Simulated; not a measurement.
Records of electronic-structure calculations.

### CsI (model cell, started as zinc blende): from the cell to its phonons

Symmetry: F-43m, No. 216, cubic system. The conventional cell has a = 8.552 Å, b = 8.552 Å, c = 8.552 Å, α = 90.00°, β = 90.00°, γ = 90.00°. Cs has 4 I at 3.70 Å nearest. I has 4 Cs at 3.70 Å nearest. Farther neighbours and most contacts between anions are not listed.

```yaml
method: DFT PBEsol, scalar-relativistic, plane waves, norm-conserving pseudopotentials
program: unnamed code
settings_of_one_run: cutoff 952.399 eV, 4×4×4 k-mesh, 2×2×2 q-mesh, fixed occupations
cost: 4 runs, 2.7 min in all on 4 threads of Intel Xeon Platinum 8488C (Sapphire Rapids), shared host (the runs of this entry)
notes: The structure was built from a prototype and need not be the compound’s stable phase. The program’s warnings: phonon interpolation lacks quadrupole term. The program warns that the interpolation holds no quadrupole term, so branches close to Γ can be off in this crystal. Spin-orbit coupling is left out, which can matter for the heavy elements here. The starting cell was built on a prototype and not taken from a measurement, so the phase need not exist. With the macroscopic field of the longitudinal modes the top of the zone-centre spectrum lies at 84 cm⁻¹, against 66 cm⁻¹ without it. Averaged over orientations, the strongest Raman line at 532 nm and 300 K is at 66 cm⁻¹, among the modes without the field; their longitudinal partners can be Raman active too. These are harmonic frequencies at zero temperature: anharmonic shifts, linewidths and thermal expansion are left out.
space_group_after_relaxation_within_0p01_a: F-43m
volume_per_atom: 78.2 Å³
gap_on_the_k_mesh: 3.84 eV
highest_optical_mode_at_the_zone_centre_no_lo_to_term: 65.9 cm⁻¹
top_of_the_zone_centre_spectrum_with_the_field: 83.6 cm⁻¹
lowest_optical_zone_centre_mode: 65.9 cm⁻¹
mean_high_frequency_dielectric_constant: 2.20
mean_static_dielectric_constant: 3.54
largest_born_charge_third_of_the_trace: 1.10 e
lowest_mode_on_the_q_mesh_acoustic_modes_at_gamma_apart: 8.9 cm⁻¹
highest_frequency_on_the_path_or_at_a_solved_wavevector: 83.6 cm⁻¹
zero_point_energy_per_atom: 8.42 meV
heat_capacity_at_300_k: 24.8 J/(mol atoms K)
vibrational_entropy_at_300_k: 68.1 J/(mol atoms K)
debye_temperature_second_moment: 94 K
imaginary_modes_on_the_2x2x2_q_mesh: none
```

The structure is a minimum as far as tested: no mode is imaginary at the 3 irreducible wavevectors of the 2×2×2 mesh, and the softest away from the acoustic zeros lies at 9 cm⁻¹. Without the field, the optical modes at Γ form one degenerate level at 66 cm⁻¹.

[Logs are printed without paths, hosts, clocks, repeated set-up lines and the standing remarks that a program may print on its own settings, such as how far it seeks lower states.]

[Hosts, paths, dates, database ids (printed as entryN), source tags and the programs' standing remarks are cut or masked in the printed files.]
